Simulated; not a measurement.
Records of electronic-structure calculations.

```cif
data_gei2
_symmetry_space_group_name_H-M 'P 1'
_symmetry_Int_Tables_number 1
_cell_length_a 4.2162
_cell_length_b 4.2162
_cell_length_c 35.3240
_cell_angle_alpha 90.000
_cell_angle_beta 90.000
_cell_angle_gamma 120.000
_cell_volume 543.79
loop_
_atom_site_label
_atom_site_type_symbol
_atom_site_fract_x
_atom_site_fract_y
_atom_site_fract_z
_atom_site_occupancy
I1 I 0.66667 0.33333 0.45012 1
Ge2 Ge 0.00000 0.00000 0.50000 1
I3 I 0.33333 0.66667 0.54988 1
_calc_subject 'The 1T-GeI2 monolayer under a gate'
_calc_method 'plane-wave DFT, PBE-D3(BJ), built-in PAW (and 1 further level or step)'
_calc_program 'unnamed code'
_calc_settings_of_one_run 'cutoff 420 eV, 42×42×1 k-mesh, Fermi-Dirac occupations, smearing width 0.02585 eV, 1 layers, stack 1T-GeI2 monolayer, gates one, above, added electrons 0, PAW set soft 2, distance from the layer to a gate 4 Å'
_calc_cost '11 runs, 23 min in all on 4 threads of Arm Neoverse V1, shared host (the runs of this entry)'
_calc_notes 'Spin-orbit coupling is left out, which matters for the bands of elements this heavy.'
_calc_gap_with_uncharged_gates '2.15 eV'
_calc_gate_voltage_at_6x1e13_holes_per_cm2 '-4.39 V'
_calc_fermi_level_shift_at_6x1e13_holes_per_cm2 '-1.14 eV'
_calc_gate_voltage_at_11x1e13_electrons_per_cm2 '+7.28 V'
_calc_fermi_level_shift_at_11x1e13_electrons_per_cm2 '+1.53 eV'
_calc_total_capacitance_near_9x1e13_electrons_per_cm2 '3.00 µF/cm²'
_calc_mean_quantum_capacitance_near_9x1e13_electrons_per_cm2 '75 µF/cm²'
```

[Logs are printed without paths, hosts, clocks, repeated set-up lines and the standing remarks that a program may print on its own settings, such as how far it seeks lower states.]

[Hosts, paths, dates, database ids (printed as entryN), source tags and the programs' standing remarks are cut or masked in the printed files.]

[Maps of the electrostatic potential energy from the program leave out the sawtooth potential of an applied field or a dipole correction, so their vacuum need not be flat; planar profiles and work functions include it.]
